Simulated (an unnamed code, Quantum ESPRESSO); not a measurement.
# Ti2NO2 MXene, 1 layer against a metal electrode, part 2 of 5

Aim: potential against charge for Ti2NO2 MXene, 1 layer facing a metal electrode, and the capacitance that follows.

Quantum ESPRESSO 7.5; plane-wave DFT, PBEsol, GBRV ultrasoft pseudopotentials; geometry by the unnamed code with PAW datasets.

So far: The structure; Geometry from the unnamed code.

**3. Self-consistent run: charge -0.0238 e**

ESM with bc3 puts vacuum below and a metal electrode at the cell's upper end, z = c/2, which holds the counter charge and sets the zero of potential. tot_charge counts missing electrons, so a negative value adds electrons. The energies and forces that the log prints for charged cells are not used here.

Level of this step: plane-wave DFT, PBEsol, GBRV ultrasoft pseudopotentials (Quantum ESPRESSO 7.5).

q0.in reads:

```
&control
  prefix = 'q0'
  outdir = './out'
  pseudo_dir = './pseudo'
  calculation = 'scf'
  tprnfor = .true.
/
&system
  ibrav = 0
  nat = 5
  ntyp = 3
  ecutwfc = 40
  ecutrho = 200
  occupations = 'smearing'
  smearing = 'fd'
  degauss = 0.004
  assume_isolated = 'esm'
  esm_bc = 'bc3'
  tot_charge = -0.0238
/
&electrons
  conv_thr = 1e-08
  mixing_beta = 0.4
  electron_maxstep = 120
  mixing_mode = 'local-TF'
/
ATOMIC_SPECIES
  O   15.9990  o_pbesol_v1.2.uspp.F.UPF
  Ti  47.8670  ti_pbesol_v1.4.uspp.F.UPF
  N   14.0070  n_pbesol_v1.2.uspp.F.UPF
CELL_PARAMETERS angstrom
  2.99864693016777 -0.00000000000000 -0.00000000000000
  -1.49932346508388 2.59690441850551 0.00000000000000
  -0.00000000000000 -0.00000000000000 20.71584133400000
ATOMIC_POSITIONS crystal
  O   0.333333333333 0.666666666667 -0.058290094374
  Ti  0.666666666667 0.333333333333 -0.012860535164
  N   0.000000000000 -0.000000000000 0.048272234831
  Ti  0.333333333333 0.666666666667 0.109404998701
  O   0.666666666667 0.333333333333 0.154834568130
K_POINTS automatic
  24 24 1 0 0 0
```

Launch:

```console
> OMP_NUM_THREADS=1 mpirun -n 4 pw.x -nk 4 -in q0.in > q0.out
```

The program printed:

```text
Program PWSCF v.7.5 starts
[citation notice left out]

     Parallel version (MPI & OpenMP), running on       4 processor cores
     Number of MPI processes:                 4
     Threads/MPI process:                     1

     MPI processes distributed on     1 nodes
[...]
Current dimensions of program PWSCF are:
     Max number of different atomic species (ntypx) = 10
     Max number of k-points (npk) =  40000
     Max angular momentum in pseudopotentials (lmaxx) =  4
     Message from routine setup:
     using ibrav=0 with symmetry is DISCOURAGED, use correct ibrav instead

     K-points division:     npool     =       4
     Subspace diagonalization in iterative solution of the eigenvalue problem:
     a serial algorithm will be used

     G-vector sticks info
     --------------------
     sticks:   dense  smooth     PW     G-vecs:    dense   smooth      PW
     Sum         439     361    109                51987    37333    6473

     Using Slab Decomposition

     bravais-lattice index     =            0
     lattice parameter (alat)  =       5.6666  a.u.
     unit-cell volume          =    1088.6304 (a.u.)^3
     number of atoms/cell      =            5
     number of atomic types    =            3
     number of electrons       =        41.02
     number of Kohn-Sham states=           25
     kinetic-energy cutoff     =      40.0000  Ry
     charge density cutoff     =     200.0000  Ry
     scf convergence threshold =      1.0E-08
     mixing beta               =       0.4000
     number of iterations used =            8  local-TF  mixing
     Exchange-correlation= SLA  PW   PSX  PSC
                           (   1   4  10   8   0   0   0)

     Effective Screening Medium Method
     =================================
     Boundary Conditions: Vacuum-Slab-Metal
     total charge in unit cell        =  -0.0238
     grid points for fit at edges     =        4

     celldm(1)=   5.666621  celldm(2)=   0.000000  celldm(3)=   0.000000
     celldm(4)=   0.000000  celldm(5)=   0.000000  celldm(6)=   0.000000

     crystal axes: (cart. coord. in units of alat)
               a(1) = (   1.000000  -0.000000  -0.000000 )
               a(2) = (  -0.500000   0.866025   0.000000 )
               a(3) = (  -0.000000  -0.000000   6.908396 )

     reciprocal axes: (cart. coord. in units 2 pi/alat)
               b(1) = (  1.000000  0.577350  0.000000 )
               b(2) = (  0.000000  1.154701  0.000000 )
               b(3) = (  0.000000  0.000000  0.144751 )

     PseudoPot. # 1 for O  read from file:
     ./pseudo/o_pbesol_v1.2.uspp.F.UPF
     Pseudo is Ultrasoft + core correction, Zval =  6.0
     Generated by new atomic code, or converted to UPF format
     Using radial grid of  737 points,  5 beta functions with:
                l(1) =   0
                l(2) =   0
                l(3) =   1
                l(4) =   1
                l(5) =   2
     Q(r) pseudized with  8 coefficients,  rinner =    0.900   0.900   0.900
                                                       0.900   0.900

     PseudoPot. # 2 for Ti read from file:
     ./pseudo/ti_pbesol_v1.4.uspp.F.UPF
     Pseudo is Ultrasoft + core correction, Zval = 12.0
     Generated by new atomic code, or converted to UPF format
     Using radial grid of  851 points,  6 beta functions with:
                l(1) =   0
                l(2) =   0
                l(3) =   1
                l(4) =   1
                l(5) =   2
                l(6) =   2
     Q(r) pseudized with  6 coefficients,  rinner =    1.000   1.000   1.000
                                                       1.000   1.000

     PseudoPot. # 3 for N  read from file:
     ./pseudo/n_pbesol_v1.2.uspp.F.UPF
     Pseudo is Ultrasoft + core correction, Zval =  5.0
     Generated by new atomic code, or converted to UPF format
     Using radial grid of  729 points,  4 beta functions with:
                l(1) =   0
                l(2) =   0
                l(3) =   1
                l(4) =   1
     Q(r) pseudized with  8 coefficients,  rinner =    0.900   0.900   0.900

     atomic species   valence    mass     pseudopotential
     O                 6.00    15.99900     O ( 1.00)
     Ti               12.00    47.86700     Ti( 1.00)
     N                 5.00    14.00700     N ( 1.00)

      6 Sym. Ops. (no inversion) found

   Cartesian axes

     site n.     atom                  positions (alat units)
         1        O      tau(   1) = (  -0.0000000   0.5773503  -0.4026911  )
         2        Ti     tau(   2) = (   0.5000000   0.2886751  -0.0888457  )
         3        N      tau(   3) = (   0.0000000  -0.0000000   0.3334837  )
         4        Ti     tau(   4) = (  -0.0000000   0.5773503   0.7558131  )
         5        O      tau(   5) = (   0.5000000   0.2886751   1.0696586  )

     number of k points=    61  Fermi-Dirac smearing, width (Ry)=  0.0040
                       cart. coord. in units 2pi/alat
        k(    1) = (   0.0000000   0.0000000   0.0000000), wk =   0.0034722
        k(    2) = (   0.0000000   0.0481125   0.0000000), wk =   0.0208333
        k(    3) = (   0.0000000   0.0962250   0.0000000), wk =   0.0208333
        k(    4) = (   0.0000000   0.1443376   0.0000000), wk =   0.0208333
        k(    5) = (   0.0000000   0.1924501   0.0000000), wk =   0.0208333
        k(    6) = (   0.0000000   0.2405626   0.0000000), wk =   0.0208333
        k(    7) = (   0.0000000   0.2886751   0.0000000), wk =   0.0208333
        k(    8) = (   0.0000000   0.3367877   0.0000000), wk =   0.0208333
        k(    9) = (   0.0000000   0.3849002   0.0000000), wk =   0.0208333
        k(   10) = (   0.0000000   0.4330127   0.0000000), wk =   0.0208333
[...]
k(   61) = (   0.3333333   0.5773503   0.0000000), wk =   0.0069444

     Dense  grid:    51987 G-vectors     FFT dimensions: (  25,  25, 180)

     Smooth grid:    37333 G-vectors     FFT dimensions: (  24,  24, 160)

     Check: negative core charge=   -0.000003

     Initial potential from superposition of free atoms

     starting charge      38.9999, renormalised to      41.0238

     negative rho (up, down):  3.731E-03 0.000E+00
     Starting wfcs are   32 randomized atomic wfcs

     Self-consistent Calculation

     iteration #  1     ecut=    40.00 Ry     beta= 0.40
     Davidson diagonalization with overlap
[...]
total energy              =    -323.47510950 Ry
     estimated scf accuracy    <       0.03268183 Ry

     iteration #  8     ecut=    40.00 Ry     beta= 0.40
[...]
negative rho (up, down):  2.335E-04 0.000E+00

[...]
total energy              =    -323.47610196 Ry
     estimated scf accuracy    <       0.01481391 Ry

     iteration #  9     ecut=    40.00 Ry     beta= 0.40
[...]
c_bands:  1 eigenvalues not converged
     c_bands:  1 eigenvalues not converged
     c_bands:  1 eigenvalues not converged
[...]
negative rho (up, down):  2.568E-04 0.000E+00

[...]
total energy              =    -323.47490987 Ry
     estimated scf accuracy    <       0.01291102 Ry

     iteration # 10     ecut=    40.00 Ry     beta= 0.40
[...]
negative rho (up, down):  3.825E-04 0.000E+00

[...]
total energy              =    -323.47789505 Ry
     estimated scf accuracy    <       0.00256243 Ry

     iteration # 11     ecut=    40.00 Ry     beta= 0.40
[...]
c_bands:  1 eigenvalues not converged
     c_bands:  1 eigenvalues not converged
[...]
negative rho (up, down):  3.969E-04 0.000E+00

[...]
total energy              =    -323.48263543 Ry
     estimated scf accuracy    <       0.05833784 Ry

     iteration # 12     ecut=    40.00 Ry     beta= 0.40
[...]
c_bands:  1 eigenvalues not converged
     c_bands:  1 eigenvalues not converged
[...]
negative rho (up, down):  4.882E-04 0.000E+00

[...]
total energy              =    -323.47343962 Ry
     estimated scf accuracy    <       0.03722833 Ry

     iteration # 13     ecut=    40.00 Ry     beta= 0.40
[...]
c_bands:  2 eigenvalues not converged
[...]
negative rho (up, down):  9.811E-04 0.000E+00

[...]
total energy              =    -323.47875430 Ry
     estimated scf accuracy    <       0.00236310 Ry

     iteration # 14     ecut=    40.00 Ry     beta= 0.40
[...]
negative rho (up, down):  2.791E-03 0.000E+00

[...]
total energy              =    -323.47636558 Ry
     estimated scf accuracy    <       0.00740943 Ry

[...]
iteration # 31     ecut=    40.00 Ry     beta= 0.40
[...]
negative rho (up, down):  3.482E-03 0.000E+00

[...]
total energy              =    -323.47693372 Ry
     estimated scf accuracy    <       0.00001084 Ry

     iteration # 32     ecut=    40.00 Ry     beta= 0.40
[...]
negative rho (up, down):  3.489E-03 0.000E+00

[...]
total energy              =    -323.47693589 Ry
     estimated scf accuracy    <       0.00000178 Ry

     iteration # 33     ecut=    40.00 Ry     beta= 0.40
[...]
c_bands:  1 eigenvalues not converged
[...]
negative rho (up, down):  3.524E-03 0.000E+00

[...]
total energy              =    -323.47693919 Ry
     estimated scf accuracy    <       0.00000080 Ry

     iteration # 34     ecut=    40.00 Ry     beta= 0.40
[...]
negative rho (up, down):  3.609E-03 0.000E+00

[...]
total energy              =    -323.47688715 Ry
     estimated scf accuracy    <       0.00000043 Ry

     iteration # 35     ecut=    40.00 Ry     beta= 0.40
[...]
negative rho (up, down):  3.640E-03 0.000E+00

[...]
total energy              =    -323.47684392 Ry
     estimated scf accuracy    <       0.00000036 Ry

     iteration # 36     ecut=    40.00 Ry     beta= 0.40
[...]
negative rho (up, down):  3.658E-03 0.000E+00

[...]
total energy              =    -323.47685205 Ry
     estimated scf accuracy    <       0.00000008 Ry

     iteration # 37     ecut=    40.00 Ry     beta= 0.40
[...]
negative rho (up, down):  3.660E-03 0.000E+00

[...]
total energy              =    -323.47684442 Ry
     estimated scf accuracy    <       0.00000007 Ry

     iteration # 38     ecut=    40.00 Ry     beta= 0.40
[...]
negative rho (up, down):  3.670E-03 0.000E+00

[...]
End of self-consistent calculation

          k = 0.0000 0.0000 0.0000 (  4651 PWs)   bands (ev):

   -60.1256 -60.0881 -36.6362 -36.3697 -36.2726 -36.2726 -36.2512 -36.2512
   -21.3982 -21.1780 -17.5815  -9.0449  -7.9018  -7.9018  -7.2179  -7.1296
    -7.1296  -4.9317  -4.4025  -4.4025  -2.1420  -2.1420  -1.3850  -1.1981
    -1.1981

          k = 0.0000 0.0481 0.0000 (  4659 PWs)   bands (ev):

   -60.1242 -60.0871 -36.6331 -36.3716 -36.2795 -36.2750 -36.2607 -36.2525
   -21.3824 -21.1685 -17.5815  -9.0273  -7.9283  -7.8858  -7.1920  -7.1637
    -7.1207  -4.8806  -4.5449  -4.4705  -2.0985  -2.0690  -1.4794  -1.1962
    -1.0830

          k = 0.0000 0.0962 0.0000 (  4654 PWs)   bands (ev):

   -60.1204 -60.0841 -36.6242 -36.3802 -36.2980 -36.2870 -36.2821 -36.2566
   -21.3370 -21.1409 -17.5804  -8.9778  -7.9874  -7.8391  -7.3304  -7.0952
    -7.0407  -4.9312  -4.7499  -4.6456  -2.0517  -1.8848  -1.5443  -1.1819
    -0.9149

          k = 0.0000 0.1443 0.0000 (  4642 PWs)   bands (ev):

   -60.1142 -60.0793 -36.6101 -36.4041 -36.3356 -36.3100 -36.2929 -36.2633
   -21.2674 -21.0978 -17.5741  -8.9066  -8.0487  -7.7662  -7.4943  -7.0570
    -6.8743  -5.4246  -4.8725  -4.6563  -2.1075  -1.6674  -1.4639  -1.1258
    -0.7574

          k = 0.0000 0.1925 0.0000 (  4666 PWs)   bands (ev):

   -60.1061 -60.0731 -36.5918 -36.4492 -36.3910 -36.3183 -36.3067 -36.2724
   -21.1819 -21.0431 -17.5572  -8.8328  -8.0961  -7.6751  -7.6253  -7.0115
    -6.7061  -5.9554  -5.1058  -4.6511  -2.2017  -1.4966  -1.3126  -0.9869
    -0.6259

          k = 0.0000 0.2406 0.0000 (  4678 PWs)   bands (ev):

   -60.0966 -60.0659 -36.5725 -36.5085 -36.4534 -36.3223 -36.3196 -36.2834
   -21.0905 -20.9814 -17.5236  -8.7809  -8.1251  -7.6936  -7.5769  -6.9652
    -6.7036  -6.3031  -5.3151  -4.7696  -2.2769  -1.3832  -1.1652  -0.7809
    -0.5279

[...]
the Fermi energy is    -2.1609 ev

!    total energy              =    -323.47683957 Ry
     estimated scf accuracy    <          9.5E-09 Ry
     smearing contrib. (-TS)   =      -0.00246691 Ry
     internal energy E=F+TS    =    -323.47437266 Ry

     The total energy is F=E-TS. E is the sum of the following terms:
     one-electron contribution =  -24321.30454685 Ry
     hartree contribution      =   12158.61134525 Ry
     xc contribution           =     -55.53332546 Ry
     ewald contribution        =   11894.75215441 Ry

     convergence has been achieved in  38 iterations

     negative rho (up, down):  3.670E-03 0.000E+00

     Forces acting on atoms (cartesian axes, Ry/au):

     atom    1 type  1   force =     0.00000000    0.00000000    0.01184429
     atom    2 type  2   force =     0.00000000   -0.00000000    0.00448496
     atom    3 type  3   force =     0.00000000    0.00000000    0.00085022
     atom    4 type  2   force =     0.00000000    0.00000000   -0.01213999
     atom    5 type  1   force =    -0.00000000    0.00000000   -0.00458090

     Total force =     0.018152     Total SCF correction =     0.000193

[...]
=------------------------------------------------------------------------------=
   JOB DONE.
=------------------------------------------------------------------------------=
[...]
```

Read from the output:

```
Fermi energy                                                   : -2.161 eV
vacuum line at the lower end of the cell, over the Fermi level : 5.816 eV
slope of the potential above                                   : -0.5542 eV/Å
vacuum line at the upper end of the cell, over the Fermi level : 2.160 eV
```

Electrostatic potential energy of an electron; zero at the Fermi level. The potential energy, planar mean by z:

```csv
z (Å),"potential energy, planar mean (eV)"
-10.0,5.82
-9.5,5.82
-9.0,5.82
-8.5,5.82
-8.0,5.82
-7.5,5.82
-7.0,5.82
-6.5,5.82
-6.0,5.82
-5.5,5.82
-5.0,5.82
-4.5,5.82
-4.0,5.81
-3.5,5.81
-3.0,5.78
-2.5,5.58
-2.0,4.26
-1.5,-4.00
-1.0,-11.8
-0.5,-17.8
0.0,-16.7
0.5,-7.07
1.0,-11.2
1.5,-6.88
2.0,-16.6
2.5,-17.8
3.0,-11.8
3.5,-4.00
4.0,4.04
4.5,5.13
5.0,5.07
5.5,4.84
6.0,4.57
6.5,4.29
7.0,4.02
7.5,3.74
8.0,3.47
8.5,3.19
9.0,2.91
9.5,2.64
10.0,2.36
```

The run needed 38 iterations to bring the estimated error under 1e-08 Ry.

Inside the slab this potential holds the local part of the pseudopotentials, which can be repulsive at the nuclei; only its value in the vacuum has a meaning of its own.

Gauss's law asks for a slope of 180.95 q/A = -0.553 eV/Å in the gap; the run gives -0.554.

**4. Self-consistent run: charge -0.0119 e**

The charge is stepped; where the run before has converged, its density is the start.

q1.in is the input of step 3 with these lines changed:

```diff
@@ -1,3 +1,3 @@
 &control
-  prefix = 'q0'
+  prefix = 'q1'
   outdir = './out'
@@ -18,3 +18,3 @@
   esm_bc = 'bc3'
-  tot_charge = -0.0238
+  tot_charge = -0.0119
 /
@@ -25,2 +25,3 @@
   mixing_mode = 'local-TF'
+  startingpot = 'file'
 /
```

Launch:

```console
> cp -r out/q0.save out/q1.save
> OMP_NUM_THREADS=1 mpirun -n 4 pw.x -nk 4 -in q1.in > q1.out
```

The program printed:

```text
[banner, memory and clock lines left out]
Program PWSCF v.7.5 starts
[...]
Message from routine setup:
[...]
number of electrons       =        41.01
     number of Kohn-Sham states=           25
     kinetic-energy cutoff     =      40.0000  Ry
     charge density cutoff     =     200.0000  Ry
[...]
number of k points=    61  Fermi-Dirac smearing, width (Ry)=  0.0040
[...]
Dense  grid:    51987 G-vectors     FFT dimensions: (  25,  25, 180)
[...]
The initial density is read from file :
[...]
negative rho (up, down):  3.669E-03 0.000E+00
     Starting wfcs are   32 randomized atomic wfcs
[...]
negative rho (up, down):  3.535E-03 0.000E+00
[...]
estimated scf accuracy    <       0.05377204 Ry
[...]
negative rho (up, down):  3.376E-03 0.000E+00
[...]
estimated scf accuracy    <       0.01169231 Ry
[...]
negative rho (up, down):  3.171E-03 0.000E+00
[...]
estimated scf accuracy    <       0.00257220 Ry
[...]
negative rho (up, down):  3.214E-03 0.000E+00
[...]
estimated scf accuracy    <       0.00102705 Ry
[...]
negative rho (up, down):  3.228E-03 0.000E+00
[...]
estimated scf accuracy    <       0.00033151 Ry
[...]
negative rho (up, down):  3.159E-03 0.000E+00
[...]
estimated scf accuracy    <       0.00199397 Ry
[...]
negative rho (up, down):  3.183E-03 0.000E+00
[...]
estimated scf accuracy    <       0.00007334 Ry
[...]
negative rho (up, down):  3.197E-03 0.000E+00
[...]
estimated scf accuracy    <       0.00009867 Ry
[...]
negative rho (up, down):  3.251E-03 0.000E+00
[...]
estimated scf accuracy    <       0.00005335 Ry
[...]
negative rho (up, down):  3.377E-03 0.000E+00
[...]
estimated scf accuracy    <       0.00001165 Ry
[...]
negative rho (up, down):  3.380E-03 0.000E+00
[...]
estimated scf accuracy    <       0.00009670 Ry
[...]
negative rho (up, down):  3.385E-03 0.000E+00
[...]
estimated scf accuracy    <       0.00010063 Ry
[...]
negative rho (up, down):  3.434E-03 0.000E+00
[...]
estimated scf accuracy    <       0.00005240 Ry
[...]
negative rho (up, down):  3.440E-03 0.000E+00
[...]
estimated scf accuracy    <       0.00000547 Ry
[...]
negative rho (up, down):  3.550E-03 0.000E+00
[...]
estimated scf accuracy    <       0.00000600 Ry
[...]
negative rho (up, down):  3.591E-03 0.000E+00
[...]
estimated scf accuracy    <       0.00000116 Ry
[...]
negative rho (up, down):  3.578E-03 0.000E+00
[...]
estimated scf accuracy    <       0.00000057 Ry
[...]
negative rho (up, down):  3.590E-03 0.000E+00
[...]
estimated scf accuracy    <       0.00000051 Ry
[...]
negative rho (up, down):  3.610E-03 0.000E+00
[...]
estimated scf accuracy    <       0.00000133 Ry
[...]
negative rho (up, down):  3.664E-03 0.000E+00
[...]
estimated scf accuracy    <       0.00000015 Ry
[...]
negative rho (up, down):  3.678E-03 0.000E+00
[...]
estimated scf accuracy    <       0.00000144 Ry
[...]
negative rho (up, down):  3.693E-03 0.000E+00
[...]
estimated scf accuracy    <       0.00000008 Ry
[...]
negative rho (up, down):  3.700E-03 0.000E+00
[...]
estimated scf accuracy    <       0.00000004 Ry
[...]
negative rho (up, down):  3.699E-03 0.000E+00
[...]
the Fermi energy is    -3.9831 ev
!    total energy              =    -323.47415457 Ry
     estimated scf accuracy    <          3.0E-09 Ry
     smearing contrib. (-TS)   =      -0.00248255 Ry
     internal energy E=F+TS    =    -323.47167202 Ry
[...]
one-electron contribution =  -24315.83192012 Ry
     hartree contribution      =   12153.13219991 Ry
     xc contribution           =     -55.52410622 Ry
     ewald contribution        =   11894.75215441 Ry
     convergence has been achieved in  24 iterations
     negative rho (up, down):  3.699E-03 0.000E+00
[...]
Total force =     0.016827     Total SCF correction =     0.000119
[...]
```

This step gave:

* Fermi energy: -3.983 eV
* vacuum line at the lower end of the cell, over the Fermi level: 5.813 eV
* slope of the potential above: -0.2771 eV/Å
* vacuum line at the upper end of the cell, over the Fermi level: 3.983 eV

The electrode's potential over the Fermi level goes from 2.160 to 3.983 eV, the far face's from 5.816 to 5.813 eV.

[end of part 2 of 5]

[Logs are printed without paths, hosts, clocks, repeated set-up lines and the standing remarks that a program may print on its own settings, such as how far it seeks lower states.]

[Hosts, paths, dates, database ids (printed as entryN), source tags and the programs' standing remarks are cut or masked in the printed files.]

[Maps of the electrostatic potential energy from the unnamed code leave out the sawtooth potential of an applied field or a dipole correction, so their vacuum need not be flat; planar profiles and work functions include it.]
